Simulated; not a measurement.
# What other settings do to the phonons of CaSnSe3 (model cell, started as cubic perovskite with Sn in the octahedra), part 2 of 2

Which inputs matter for the phonons of CaSnSe3 (model cell, started as cubic perovskite with Sn in the octahedra), and which break the run?

DFT PBEsol, scalar-relativistic, plane waves, PAW; PAW set soft_1.

So far, highest frequency on the path or at a solved wavevector (cm⁻¹): step 3 (response at finite wavevector) 236.

The structure was built from a prototype and need not be the compound's stable phase.

## (4) Test: a typed displacement of 0.08 Å

The change under test: a typed displacement of 0.08 Å. A short step drowns in force noise and a long one picks up anharmonic terms. Against the base run the input also has finite displacements, to which this key belongs, in place of linear response, in the unit cell.

input.yaml

```yaml
crystal:
  lattice:
    - [5.2086939713, 0.0, 0.0]
    - [0.0, 5.2086939713, 0.0]
    - [0.0, 0.0, 5.2086939713]
  atoms:
    - { symbol: Ca, position: [0.0, 0.0, 0.0] }
    - { symbol: Sn, position: [0.5, 0.5, 0.5] }
    - { symbol: Se, position: [0.5, 0.5, 0.0] }
    - { symbol: Se, position: [0.5, 0.0, 0.5] }
    - { symbol: Se, position: [0.0, 0.5, 0.5] }
kpoints:
  mp_grid: { grid: [8, 8, 8] }
hamiltonian:
  xc: pbesol
  pseudopotentials: { kind: paw, paw: { folder: soft_1 }, xc_functional: pbe }
scf:
  occupations: { method: methfessel_paxton, width: 0.2 }
output:
  eigenvalues: true
phonons:
  method: fd
  supercell: [1, 1, 1]
  amplitude: 0.08
```

Started as:

```bash
$ dft run input.yaml --threads 4 --pin off --max-ram 16384MiB --backend cpu --events-out ev --progress --plain --runs-dir out
```

Numbers of over 12 decimals in the logs are rounded to 6 here.

Output:

```text
Engine: dft, aarch64-unknown-linux-gnu
Pseudopotentials: kind: paw
Pseudopotential: Ca, paw, valence charge 10, recommended cutoff 420 eV (normal), soft_1/Ca.paw
Pseudopotential: Sn, paw, valence charge 14, recommended cutoff 420 eV (normal), soft_1/Sn.paw
Pseudopotential: Se, paw, valence charge 16, recommended cutoff 420 eV (normal), soft_1/Se.paw
Functional definition: PBEsol
  exchange = pbesol_x
  correlation = pbesol_c
Crystal: 5 atoms, lattice volume = 141.314 Å³
Basis set: ecut = 420 eV, 2777 PW (Γ), exchange–correlation on 72×72×72 points (8 copies of the dense FFT grid, shifted against one another)
Bands: 44, of which v1, the nominal top of the filled ones, is band 36 counted from 1 (35 counted from 0)
Symmetry: 48 space group operations
k-points: 35 of 512
Non-local potential: Ca, projectors of the file, l = 0: 3, l = 1: 2, l = 2: 2
Non-local potential: Sn, projectors of the file, l = 0: 2, l = 1: 2, l = 2: 2, l = 3: 1
Non-local potential: Se, projectors of the file, l = 0: 2, l = 1: 2, l = 2: 3, l = 3: 1
PAW form: soft (Blöchl's): semilocal exchange-correlation on the pseudo side does not see the compensation charge
PAW frozen core: Ca, regenerated for the run's functional, and the local potential with it (the file was generated under x = pbe(κ = 0.804, μ = 0.219515), c = pbe(β = 0.066725))
PAW frozen core: Sn, regenerated for the run's functional, and the local potential with it (the file was generated under x = pbe(κ = 0.804, μ = 0.219515), c = pbe(β = 0.066725))
PAW frozen core: Se, regenerated for the run's functional, and the local potential with it (the file was generated under x = pbe(κ = 0.804, μ = 0.219515), c = pbe(β = 0.066725))
PAW one-centre angular grid: Ca, 110 points (default); XC on 64 Gauss nodes
PAW one-centre angular grid: Sn, 590 points (default); XC on 64 Gauss nodes
PAW one-centre angular grid: Se, 590 points (default); XC on 64 Gauss nodes
Initial density: superposition of atomic densities (chi_scale 0.1, normalization cell, long waves kept (reshape's long-wave potential 0.01 eV rms))
Initial wavefunctions: pseudopotential atomic-orbital guess
Functional: x = pbesol(κ = 0.804, μ = 0.123457), c = pbesol(β = 0.046)
SCF iter   1: F=—  HF=-24020.183619 eV  |F-HF|=—  |Δ(HF+E_count)|=         —  Δρ=4.38e-2  dr2=5.60e0  ethr=3.10e-3  ⟨swp⟩=8.7  Hψ=6771  notcnv=0
preconditioner: auto → Kerker (q_TF=auto, 2.438 Å⁻¹)  [metal: Δε(μ)=0.071 eV  Ē_g=6.640 eV  σ=0.200 eV  W_gap=0.29  n_scr=32 (ndim 8)  ℏωp=15.3 eV  f_vac=0.000  D(μ)=2.23/eV (n_scr^D=6)]
SCF iter   2: F=—  HF=-24019.068504 eV  |F-HF|=—  |Δ(HF+E_count)|=    1.12e0  S|Δr|=    0.00e0  Δρ=1.71e-2  dr2=6.72e-1  ethr=3.10e-3  ⟨swp⟩=3.0  Hψ=3027  notcnv=0  defer=25
SCF iter   3: F=—  HF=-24018.892313 eV  |F-HF|=—  |Δ(HF+E_count)|=   1.76e-1  S|Δr|=    0.00e0  Δρ=8.00e-3  dr2=1.63e-1  ethr=9.34e-4  ⟨swp⟩=2.3  Hψ=2726  notcnv=0  defer=28
SCF iter   4: F=—  HF=-24018.851719 eV  |F-HF|=—  |Δ(HF+E_count)|=   4.06e-2  S|Δr|=    0.00e0  Δρ=2.21e-3  dr2=1.83e-2  ethr=2.26e-4  ⟨swp⟩=2.5  Hψ=2773  notcnv=0  defer=29
SCF iter   5: F=—  HF=-24018.845936 eV  |F-HF|=—  |Δ(HF+E_count)|=   5.78e-3  S|Δr|=    0.00e0  Δρ=1.19e-3  dr2=3.59e-3  ethr=2.54e-5  ⟨swp⟩=2.0  Hψ=2901  notcnv=0  defer=28
SCF iter   6: F=—  HF=-24018.845022 eV  |F-HF|=—  |Δ(HF+E_count)|=   9.14e-4  S|Δr|=    0.00e0  Δρ=2.68e-4  dr2=3.35e-4  ethr=4.98e-6  ⟨swp⟩=2.0  Hψ=2272  notcnv=0  defer=29
SCF iter   7: F=—  HF=-24018.844969 eV  |F-HF|=—  |Δ(HF+E_count)|=   5.30e-5  S|Δr|=    0.00e0  Δρ=1.04e-4  dr2=5.60e-5  ethr=4.65e-7  ⟨swp⟩=1.9  Hψ=2008  notcnv=0  defer=29
SCF iter   8: F=—  HF=-24018.844996 eV  |F-HF|=—  |Δ(HF+E_count)|=   2.67e-5  S|Δr|=    0.00e0  Δρ=4.34e-5  dr2=9.24e-6  ethr=7.78e-8  ⟨swp⟩=2.7  Hψ=2796  notcnv=0  defer=29
SCF iter   9: F=—  HF=-24018.844991 eV  |F-HF|=—  |Δ(HF+E_count)|=   4.66e-6  S|Δr|=    0.00e0  Δρ=1.29e-5  dr2=3.69e-7  ethr=1.28e-8  ⟨swp⟩=2.7  Hψ=2221  notcnv=0  defer=29
SCF iter  10: F=—  HF=-24018.844990 eV  |F-HF|=—  |Δ(HF+E_count)|=   7.02e-7  S|Δr|=    0.00e0  Δρ=3.38e-6  dr2=1.68e-8  ethr=5.13e-10  ⟨swp⟩=2.0  Hψ=2762  notcnv=0  defer=30
[...]
SCF 1 converged in 11 iterations: F = -24018.844990 eV  dr2 = 4.13e-10
[...]
Symmetry: 6 space group operations
k-points: 65 of 512 (time reversal used)
[...]
SCF 2 converged in 8 iterations: F = -24018.849429 eV  dr2 = 9.42e-12
[...]
SCF 3 converged in 8 iterations: F = -24018.826199 eV  dr2 = 6.49e-11
[...]
Symmetry: 2 space group operations
k-points: 150 of 512 (time reversal used)
[...]
SCF 4 converged in 10 iterations: F = -24018.835255 eV  dr2 = 1.89e-11
the harmonic batch is solved at displacements of 0.04 Å and a dr2 threshold of 1.0e-9 eV too, to whose constants those of the typed 0.08 Å and 1.0e-9 eV are held (scf.occupations.method, Limitations)
[...]
SCF 5 converged in 11 iterations: F = -24018.844990 eV  dr2 = 4.13e-10
[...]
```

Run time: 53 s. Hardware: 4 threads of Arm Neoverse V2, shared host; peak memory 0.95 GiB.

The run was cut off at the time limit after its SCF cycle had converged; no result of it is taken.

The program's message: “Warning:”

## (5) Results

| Quantity | Value |
| --- | --- |
| highest optical mode at the zone centre (no LO-TO term), base | 235 cm⁻¹ |
| lowest optical zone-centre mode, base | -117 cm⁻¹ |

What this shows: With a typed displacement of 0.08 Å the run was stopped at its time limit after 53 s, which says nothing on the setting. The base run itself has imaginary modes: it ran to its end, but the structure is not a minimum. With no gap, or one that is small against the smearing, the frequencies hang on the k mesh and the smearing, most of all near Kohn anomalies. Spin-orbit coupling is left out, which can matter for the heavy elements here. The PAW files were made for PBE and serve the other functionals too. A phonon run warned that its eigensolver left some bands unconverged in a pass. The starting cell was built on a prototype and not taken from a measurement, so the phase need not exist. These are harmonic frequencies at zero temperature: anharmonic shifts, linewidths and thermal expansion are left out.

[Logs are printed without paths, hosts, clocks, repeated set-up lines and the standing remarks that a program may print on its own settings, such as how far it seeks lower states.]

[Hosts, paths, dates, database ids (printed as entryN), source tags and the programs' standing remarks are cut or masked in the printed files.]
